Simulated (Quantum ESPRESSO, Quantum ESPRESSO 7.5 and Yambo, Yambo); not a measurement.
# Quasiparticle gap of SnS2 (1T monolayer) in Yambo

How does a plane-wave GW calculation on SnS2 (1T monolayer) run from the first input to the gap?

Method: PBE and many-body steps on it, plane waves, in Quantum ESPRESSO 7.5 and Yambo 5.3.0.

### 1. The structure

The cell holds 3 atoms: 1 Sn and 2 S. Cell: a = 3.705 Å, b = 3.705 Å, c = 15.000 Å, α = 90.0°, β = 90.0°, γ = 120.0°. Vacuum lies along c.

The structure was relaxed with PBE. The runs that relaxed it are not among those shown.

### 2. Ground state

This step: Quantum ESPRESSO 7.5; DFT, PBE, plane waves, norm-conserving pseudopotentials.

The ground-state density comes first.

pw.in

```
&control
  calculation = 'scf'
  prefix = 'x'
  outdir = 'o'
  pseudo_dir = 'pseudo'
/
&system
  ibrav = 0
  nat = 3
  ntyp = 2
  ecutwfc = 84.0
  nbnd = 22
  force_symmorphic = .true.
/
&electrons
  conv_thr = 1e-10
  electron_maxstep = 80
  mixing_beta = 0.5
/
ATOMIC_SPECIES
  Sn 118.71 Sn.upf
  S 32.06 S.upf
CELL_PARAMETERS angstrom
  3.7049653027 -0.0000000002 0.0000000000
  -1.8524826512 3.2085940724 0.0000000000
  0.0000000000 0.0000000000 15.0000000000
ATOMIC_POSITIONS crystal
  Sn 0.0000000000 0.0000000000 0.5000000000
  S 0.3333333333 0.6666666667 0.5986856542
  S 0.6666666667 0.3333333333 0.4013143458
K_POINTS automatic
  9 9 1 0 0 0
```

Run with:

```bash
$ OMP_NUM_THREADS=1 mpirun -n 8 pw.x -nk 8 -in pw.in > pw.out
```

The log of the run:

```text
Program PWSCF v.7.5 starts

     This program is part of the open-source Quantum ESPRESSO suite
     for quantum simulation of materials; please cite
         "P. Giannozzi et al., J. Phys.:Condens. Matter 21 395502 (2009);
         "P. Giannozzi et al., J. Phys.:Condens. Matter 29 465901 (2017);
         "P. Giannozzi et al., J. Chem. Phys. 152 154105 (2020);
     in publications or presentations arising from this work. More details at
     Message from routine setup:
     using ibrav=0 with symmetry is DISCOURAGED, use correct ibrav instead

     G-vector sticks info

     bravais-lattice index     =            0
     lattice parameter (alat)  =       7.0014  a.u.
     unit-cell volume          =    1203.3356 (a.u.)^3
     number of atoms/cell      =            3
     number of atomic types    =            2
     number of electrons       =        34.00
     number of Kohn-Sham states=           22
     kinetic-energy cutoff     =      84.0000  Ry
     charge density cutoff     =     336.0000  Ry
     scf convergence threshold =      1.0E-10
     mixing beta               =       0.5000
     number of iterations used =            8  plain     mixing
     Exchange-correlation= PBE
                           (   1   4   3   4   0   0   0)

     celldm(1)=   7.001370  celldm(2)=   0.000000  celldm(3)=   0.000000
     celldm(4)=   0.000000  celldm(5)=   0.000000  celldm(6)=   0.000000

     crystal axes: (cart. coord. in units of alat)
               a(1) = (   1.000000  -0.000000   0.000000 )
               a(2) = (  -0.500000   0.866025   0.000000 )
               a(3) = (   0.000000   0.000000   4.048621 )

     reciprocal axes: (cart. coord. in units 2 pi/alat)
               b(1) = (  1.000000  0.577350 -0.000000 )
               b(2) = (  0.000000  1.154701 -0.000000 )
               b(3) = ( -0.000000 -0.000000  0.246998 )
     Pseudo is Norm-conserving + core correction, Zval = 22.0
     Generated using ONCVPSP code by D. R. Hamann
     Using radial grid of 1628 points,  6 beta functions with:
     Pseudo is Norm-conserving + core correction, Zval =  6.0
     Generated using ONCVPSP code by D. R. Hamann
     Using radial grid of 1146 points,  6 beta functions with:
     Sn               22.00   118.71000     Sn( 1.00)
     S                 6.00    32.06000     S ( 1.00)

     12 Sym. Ops., with inversion, found

   Cartesian axes

     site n.     atom                  positions (alat units)
         1        Sn     tau(   1) = (   0.0000000   0.0000000   2.0243105  )
         2        S      tau(   2) = (  -0.0000000   0.5773503   2.4238513  )
         3        S      tau(   3) = (   0.5000000   0.2886751   1.6247697  )

     number of k points=    12
                       cart. coord. in units 2pi/alat
        k(    1) = (   0.0000000   0.0000000   0.0000000), wk =   0.0246914
        k(    2) = (   0.0000000   0.1283001   0.0000000), wk =   0.1481481
        k(    3) = (   0.0000000   0.2566001   0.0000000), wk =   0.1481481
        k(    4) = (   0.0000000   0.3849002   0.0000000), wk =   0.1481481
        k(    5) = (   0.0000000   0.5132002   0.0000000), wk =   0.1481481
        k(    6) = (   0.1111111   0.1924501   0.0000000), wk =   0.1481481
        k(    7) = (   0.1111111   0.3207501   0.0000000), wk =   0.2962963
        k(    8) = (   0.1111111   0.4490502   0.0000000), wk =   0.2962963
        k(    9) = (   0.1111111   0.5773503   0.0000000), wk =   0.1481481
        k(   10) = (   0.2222222   0.3849002   0.0000000), wk =   0.1481481
        k(   11) = (   0.2222222   0.5132002   0.0000000), wk =   0.2962963
        k(   12) = (   0.3333333   0.5773503   0.0000000), wk =   0.0493827

     Dense  grid:   125187 G-vectors     FFT dimensions: (  45,  45, 180)

     Initial potential from superposition of free atoms

     starting charge      33.9984, renormalised to      34.0000
     Starting wfcs are   21 randomized atomic wfcs +    1 random wfcs

     per-process dynamical memory:    97.6 Mb

     Self-consistent Calculation

     iteration #  1     ecut=    84.00 Ry     beta= 0.50

     Threshold (ethr) on eigenvalues was too large:
     Diagonalizing with lowered threshold

     total energy              =    -487.33430170 Ry
     estimated scf accuracy    <       0.13701228 Ry

     iteration #  2     ecut=    84.00 Ry     beta= 0.50

     total energy              =    -487.36248282 Ry
     estimated scf accuracy    <       0.03143106 Ry

     iteration #  3     ecut=    84.00 Ry     beta= 0.50

     total energy              =    -487.36932543 Ry
     estimated scf accuracy    <       0.00343174 Ry

     iteration #  4     ecut=    84.00 Ry     beta= 0.50

     total energy              =    -487.36970032 Ry
     estimated scf accuracy    <       0.00038707 Ry

     iteration #  5     ecut=    84.00 Ry     beta= 0.50

     total energy              =    -487.36971682 Ry
     estimated scf accuracy    <       0.00001526 Ry

     iteration #  6     ecut=    84.00 Ry     beta= 0.50

     total energy              =    -487.36972084 Ry
     estimated scf accuracy    <       0.00000101 Ry

     iteration #  7     ecut=    84.00 Ry     beta= 0.50

     total energy              =    -487.36972109 Ry
     estimated scf accuracy    <       0.00000008 Ry

     iteration #  8     ecut=    84.00 Ry     beta= 0.50

     total energy              =    -487.36972110 Ry
     estimated scf accuracy    <       0.00000003 Ry

     iteration #  9     ecut=    84.00 Ry     beta= 0.50

     total energy              =    -487.36972110 Ry
     estimated scf accuracy    <          6.1E-10 Ry

     iteration # 10     ecut=    84.00 Ry     beta= 0.50

     total energy              =    -487.36972111 Ry
     estimated scf accuracy    <          2.3E-10 Ry

     iteration # 11     ecut=    84.00 Ry     beta= 0.50

     End of self-consistent calculation

          k = 0.0000 0.0000 0.0000 ( 15641 PWs)   bands (ev):

  -130.2407 -86.0157 -86.0157 -86.0130 -22.2291 -22.2291 -22.1961 -22.1729
   -22.1729 -14.6974 -13.0124  -6.2774  -2.2021  -1.9342  -1.9342  -1.5747
    -1.5747   0.8249   2.3262   3.9262   3.9262   4.8757

          k = 0.0000 0.1283 0.0000 ( 15663 PWs)   bands (ev):

  -130.2408 -86.0157 -86.0157 -86.0129 -22.2354 -22.2229 -22.1915 -22.1771
   -22.1727 -14.5677 -12.9217  -6.3248  -2.8190  -2.2879  -2.1446  -2.0462
    -1.4791   1.2564   2.9110   3.8010   4.2076   5.1554

          k = 0.0000 0.2566 0.0000 ( 15634 PWs)   bands (ev):

  -130.2407 -86.0159 -86.0157 -86.0129 -22.2537 -22.2094 -22.1895 -22.1753
   -22.1690 -14.1930 -12.6901  -6.6175  -4.1052  -2.9058  -2.8521  -2.0186
    -1.5042   1.2009   3.3362   4.5912   4.7617   5.4450

          k = 0.0000 0.3849 0.0000 ( 15634 PWs)   bands (ev):

     [... further k-points ...]

     highest occupied, lowest unoccupied level (ev):    -1.4791    0.1481

!    total energy              =    -487.36972111 Ry
     estimated scf accuracy    <          9.2E-11 Ry

     The total energy is the sum of the following terms:
     one-electron contribution =   -1257.90756525 Ry
     hartree contribution      =     619.66937787 Ry
     xc contribution           =     -66.73088927 Ry
     ewald contribution        =     217.59935555 Ry

     convergence has been achieved in  11 iterations

     XML data file, charge density, pseudopotentials, collected wavefunctions

=------------------------------------------------------------------------------=
   JOB DONE.
=------------------------------------------------------------------------------=
```

It took 21 s on 8 MPI ranks of Arm Neoverse V2, shared host; peak memory 1.1 GiB.

Numbers from this step:

```yaml
total_energy: -6631.0029 eV
gap: 1.627 eV
k_of_the_valence_top: 0, 0.1111, 0
k_of_the_conduction_bottom: 0, 0.4444, 0
least_direct_gap: 1.844 eV
```

The gap is indirect, with the least direct gap 0.22 eV higher.

### 3. Empty states on the mesh, 6×6×1 mesh, 100 bands

The sums over transitions need many empty states on a uniform mesh; this step solves for them.

pw.in: that of step 2 with these lines changed.

```diff
@@ -1,3 +1,3 @@
 &control
-  calculation = 'scf'
+  calculation = 'nscf'
   prefix = 'x'
@@ -11,3 +11,3 @@
   ecutwfc = 84.0
-  nbnd = 22
+  nbnd = 100
   force_symmorphic = .true.
@@ -15,5 +15,6 @@
 &electrons
-  conv_thr = 1e-10
+  conv_thr = 1e-9
   electron_maxstep = 80
-  mixing_beta = 0.5
+  diago_full_acc = .true.
+  diago_thr_init = 5e-6
 /
@@ -31,2 +32,2 @@
 K_POINTS automatic
-  9 9 1 0 0 0
+  6 6 1 0 0 0
```

Run with:

```bash
$ OMP_NUM_THREADS=1 mpirun -n 8 pw.x -nk 4 -in pw.in > pw.out
```

The log of the run:

```text
[banner, memory and clock lines left out]
Program PWSCF v.7.5 starts

     Atomic positions and unit cell read from directory:
     o/x.save/

     Message from routine setup:
     using ibrav=0 with symmetry is DISCOURAGED, use correct ibrav instead

     bravais-lattice index     =            0
     lattice parameter (alat)  =       7.0014  a.u.
     unit-cell volume          =    1203.3356 (a.u.)^3
     number of atoms/cell      =            3
     number of atomic types    =            2
     number of electrons       =        34.00
     number of Kohn-Sham states=          100
     kinetic-energy cutoff     =      84.0000  Ry
     charge density cutoff     =     336.0000  Ry
     Exchange-correlation= PBE
                           (   1   4   3   4   0   0   0)

     celldm(1)=   7.001370  celldm(2)=   0.000000  celldm(3)=   0.000000
     celldm(4)=   0.000000  celldm(5)=   0.000000  celldm(6)=   0.000000

     crystal axes: (cart. coord. in units of alat)
               a(1) = (   1.000000  -0.000000   0.000000 )
               a(2) = (  -0.500000   0.866025   0.000000 )
               a(3) = (   0.000000   0.000000   4.048621 )

     reciprocal axes: (cart. coord. in units 2 pi/alat)
               b(1) = (  1.000000  0.577350 -0.000000 )
               b(2) = (  0.000000  1.154701 -0.000000 )
               b(3) = ( -0.000000 -0.000000  0.246998 )
     Pseudo is Norm-conserving + core correction, Zval = 22.0
     Generated using ONCVPSP code by D. R. Hamann
     Using radial grid of 1628 points,  6 beta functions with:
     Pseudo is Norm-conserving + core correction, Zval =  6.0
     Generated using ONCVPSP code by D. R. Hamann
     Using radial grid of 1146 points,  6 beta functions with:
     Sn               22.00   118.71000     Sn( 1.00)
     S                 6.00    32.06000     S ( 1.00)

     12 Sym. Ops., with inversion, found

   Cartesian axes

     site n.     atom                  positions (alat units)
         1        Sn     tau(   1) = (   0.0000000   0.0000000   2.0243105  )
         2        S      tau(   2) = (  -0.0000000   0.5773503   2.4238513  )
         3        S      tau(   3) = (   0.5000000   0.2886751   1.6247697  )

     number of k points=     7
                       cart. coord. in units 2pi/alat
        k(    1) = (   0.0000000   0.0000000   0.0000000), wk =   0.0555556
        k(    2) = (   0.0000000   0.1924501   0.0000000), wk =   0.3333333
        k(    3) = (   0.0000000   0.3849002   0.0000000), wk =   0.3333333
        k(    4) = (  -0.0000000  -0.5773503   0.0000000), wk =   0.1666667
        k(    5) = (   0.1666667   0.2886751   0.0000000), wk =   0.3333333
        k(    6) = (   0.1666667   0.4811252   0.0000000), wk =   0.6666667
        k(    7) = (   0.3333333   0.5773503   0.0000000), wk =   0.1111111

     Dense  grid:   125187 G-vectors     FFT dimensions: (  45,  45, 180)

     The potential is recalculated from file :
     o/x.save/charge-density

     Starting wfcs are   21 randomized atomic wfcs +   79 random wfcs

     Band Structure Calculation

     End of band structure calculation

          k = 0.0000 0.0000 0.0000 ( 15641 PWs)   bands (ev):

  -130.2408 -86.0158 -86.0158 -86.0130 -22.2292 -22.2292 -22.1962 -22.1730
   -22.1730 -14.6974 -13.0124  -6.2774  -2.2021  -1.9343  -1.9343  -1.5747
    -1.5747   0.8248   2.3261   3.9261   3.9261   4.8757   5.2000   6.6533
[...]
32.9618  32.9718  32.9718  33.0760

          k = 0.0000 0.1925 0.0000 ( 15646 PWs)   bands (ev):

[...]
32.6701  33.3382  33.8595  34.2946

          k = 0.0000 0.3849 0.0000 ( 15634 PWs)   bands (ev):

[...]
28.5430  29.0192  29.4857  29.5088  30.2677  30.2734  30.7127  30.7939
    31.1760  31.2667  31.8669  32.2465  32.2542  32.6290  33.2187  33.5147
    33.5357  33.7320  33.7390  34.2215

          k =-0.0000-0.5774 0.0000 ( 15632 PWs)   bands (ev):

     [... further k-points ...]

     highest occupied, lowest unoccupied level (ev):    -1.4729    0.0902

     XML data file, pseudopotentials, collected wavefunctions
```

Run time: 24 s. Hardware: 8 MPI ranks; peak memory 1 GiB.

Numbers from this step:

| Property | Result |
| --- | --- |
| gap | 1.563 eV |
| k of the valence top | 0, 0.1667, 0 |
| k of the conduction bottom | 0, -0.5, 0 |
| least direct gap | 1.797 eV |
| k points computed | 7 |
| lowest point of the top converged band, above the valence top | 34.55 eV |

On this mesh the gap is 1.563 eV.

### 4. Conversion and set-up

This step: Yambo 5.3.0; conversion and set-up on PBE, plane waves, norm-conserving pseudopotentials.

The states are converted to the many-body program's format and the q mesh is built.

Run with:

```bash
$ (cd o/x.save; p2y > p2y.log; mv SAVE ../..); yambo > setup.log
```

The log of the run:

```text
 Yambo, version 5.3.0

 [02] CORE Variables Setup
 =========================

  [02.01] Unit cells
  ==================

  Cell kind             :  HCP
  Atoms in the cell     :  Sn  S
  number of Sn atoms    :  1
  number of S  atoms    :  2

  List of atomic masses
  Mass of Sn    :  118.7100
  Mass of S     :  32.06000

  List of atomic coordinates    : [cc]
  Sn1       :   0.00000   0.00000  14.17295  order 1
  S1       : -0.16110E-09   4.0422       16.970      order 2
  S2       :   3.50068   2.02112  11.37561  order 3

  Alat factors          :   7.00137   6.06336  28.34589 [a.u.]
  Direct lattice volume :   1203.34    [a.u.]
  Direct lattice vectors:  A[ 1 ]  A[ 2 ]  A[ 3 ]
   A[ 1 ]:   1.0000     -0.62333E-10   0.0000      [iru]
    7.0014     -0.37795E-09   0.0000      [cc]
   A[ 2 ]: -0.500000  1.000000  0.000000  [iru]
  -3.500685  6.063364  0.000000  [cc]
   A[ 3 ]:  0.000000  0.000000  1.000000  [iru]
    0.00000   0.00000  28.34589  [cc]

  Recip. lattice volume :  0.206136 [a.u.]
  Recip. lattice vectors:  B[ 1 ]  B[ 2 ]  B[ 3 ]
   B[ 1 ]:  1.000000  0.500000  0.000000  [iku]
   0.897422  0.518127 -0.000000  [cc]
   B[ 2 ]:  0.62333E-10   1.0000       0.0000      [iku]
   0.55939E-10   1.0363      -0.0000      [cc]
   B[ 3 ]:  0.000000  0.000000  1.000000  [iku]
  -0.000000 -0.000000  0.221661  [cc]

  [02.02] Symmetries
  ==================

  Inversion symmetry    : yes
  Spatial inversion     : yes
  Inversion index       :   7
  K-space Time-reversal : no
  Magnetic symmetries   : no
  Group table correct   : yes
  Symmetries units      :  [cc]

   [S  1]:   1.0000      0.29294E-26   0.0000     -0.13273E-16   1.0000       0.0000       0.0000       0.0000       1.0000
   [S  2]:   1.0000     -0.10796E-09   0.0000     -0.93499E-10  -1.0000       0.0000       0.0000       0.0000      -1.0000
   [S  3]: -0.500000  0.866025  0.000000 -0.866025 -0.500000  0.000000  0.000000  0.000000  1.000000
[...]
[S 11]:  0.500000  0.866025  0.000000  0.866025 -0.500000  0.000000  0.000000  0.000000  1.000000
   [S 12]:  0.500000 -0.866025  0.000000 -0.866025 -0.500000  0.000000  0.000000  0.000000  1.000000

  [02.03] Reciprocal space
  ========================

  nG shells         :   5606
  nG charge         :  125187
  nG WFs            :  18625
  nC WFs            :  15646
  G-vecs. in first 80 shells:  [ Number ]
     1    3    5    7    9   15   27   29   41
    53   55   67   79   81   93   95  101  113
   125  137  149  151  163  175  181  193  205
[...]
787   811   823   835   847   871   873   885
  ...
  Shell energy in first 80 shells:  [ mHa ]
[...]
4583.32      4604.33      4642.78      4688.71      4815.10      4832.20      4856.77      4930.47      4962.15
    5053.30      5120.23      5148.36      5225.27      5330.66      5352.01      5446.37      5527.54      5685.27
[...]
K/Q-points units:
  rlu = crystal or reduced units; cc = cartesian coordinates; iku = interal k-units

  K [1]          [rlu]:  0.000000  0.000000  0.000000
         WF components:  15641
  K [2]          [rlu]:  0.66256E-26  0.16667       0.0000
         WF components:  15646
  K [3]          [rlu]:  0.13251E-25  0.33333       0.0000
         WF components:  15634
  K [4]          [rlu]: -0.99134E-26 -0.50000       0.0000
         WF components:  15632
  K [5]          [rlu]:  0.166667  0.166667  0.000000
         WF components:  15636
  K [6]          [rlu]:  0.166667  0.333333  0.000000
         WF components:  15646
  K [7]          [rlu]:  0.333333  0.333333  0.000000
         WF components:  15642

  [02.05] Energies & Occupations
  ==============================

  [X] === General ===
  [X] Electronic Temperature                        :  0.000000  0.000000 [eV K]
  [X] Bosonic    Temperature                        :  0.000000  0.000000 [eV K]
  [X] Finite Temperature mode                       : no
  [X] El. density                                   :  0.19067E+24 [cm-3]
  [X] Fermi Level                                   : -1.472907 [eV]

  [X] === Gaps and Widths ===
  [X] Conduction Band Min                           :  1.563148 [eV]
  [X] Valence Band Max                              :  0.000000 [eV]
  [X] Filled Bands                                  :  17
  [X] Empty Bands                                   :   18  100
  [X] Direct Gap                                    :  1.797267 [eV]
  [X] Direct Gap localized at k                     :   4
  [X] Indirect Gap                                  :  1.563148 [eV]
  [X] Indirect Gap between kpts                     :   2   4
  [X] Last valence band width                       :  0.560806 [eV]
  [X] 1st conduction band width                     :  1.274001 [eV]

  E @ K [1]:  [eV]
  -128.7679  -84.5429  -84.5429  -84.5401  -20.7563  -20.7563  -20.7233  -20.7001
[...]
occ @ K [1]
[...]
E @ K [2]:  [eV]
[...]
occ @ K [2]
[...]
E @ K [3]:  [eV]
[...]
occ @ K [3]
[...]
E @ K [4]:  [eV]
[...]
occ @ K [4]
[...]
E @ K [5]:  [eV]
[...]
occ @ K [5]
[...]
E @ K [6]:  [eV]
[...]
occ @ K [6]
[...]
E @ K [7]:  [eV]
[...]
occ @ K [7]
[...]
0.000000  0.000000  0.000000  0.000000  0.000000  0.000000  0.000000  0.000000
   0.000000  0.000000  0.000000  0.000000  0.000000  0.000000  0.000000  0.000000

 [03] Transferred momenta grid and indexing
 ==========================================

 IBZ Q-points                                      :   7
 BZ  Q-points                                      :   36

 K/Q-points units:
 rlu = crystal or reduced units; cc = cartesian coordinates; iku = interal k-units

 Q [1]          [rlu]:  0.000000  0.000000  0.000000
 Q [2]          [rlu]: -0.25544E-17  0.16667       0.0000
 Q [3]          [rlu]: -0.51087E-17  0.33333       0.0000
 Q [4]          [rlu]:  0.76631E-17 -0.50000       0.0000
 Q [5]          [rlu]:  0.166667  0.166667  0.000000
 Q [6]          [rlu]:  0.166667  0.333333  0.000000
 Q [7]          [rlu]:  0.333333  0.333333  0.000000

  [03.01] X indexes
  =================

   [03.01.01] Sigma indexes
   ========================

 [06] Game Over & Game summary
```

[end of part 1 of 2]

[Paths, hosts, dates, memory and timing lines, banners, echoed tables and standing remarks are left out of the program output.]

[Logs are printed without paths, hosts, clocks, repeated set-up lines and the standing remarks that a program may print on its own settings, such as how far it seeks lower states.]

[Runs of the session that timed out or met a known fault of the program may be left out.]

[Hosts, paths, dates, database ids (printed as entryN), source tags and the programs' standing remarks are cut or masked in the printed files.]
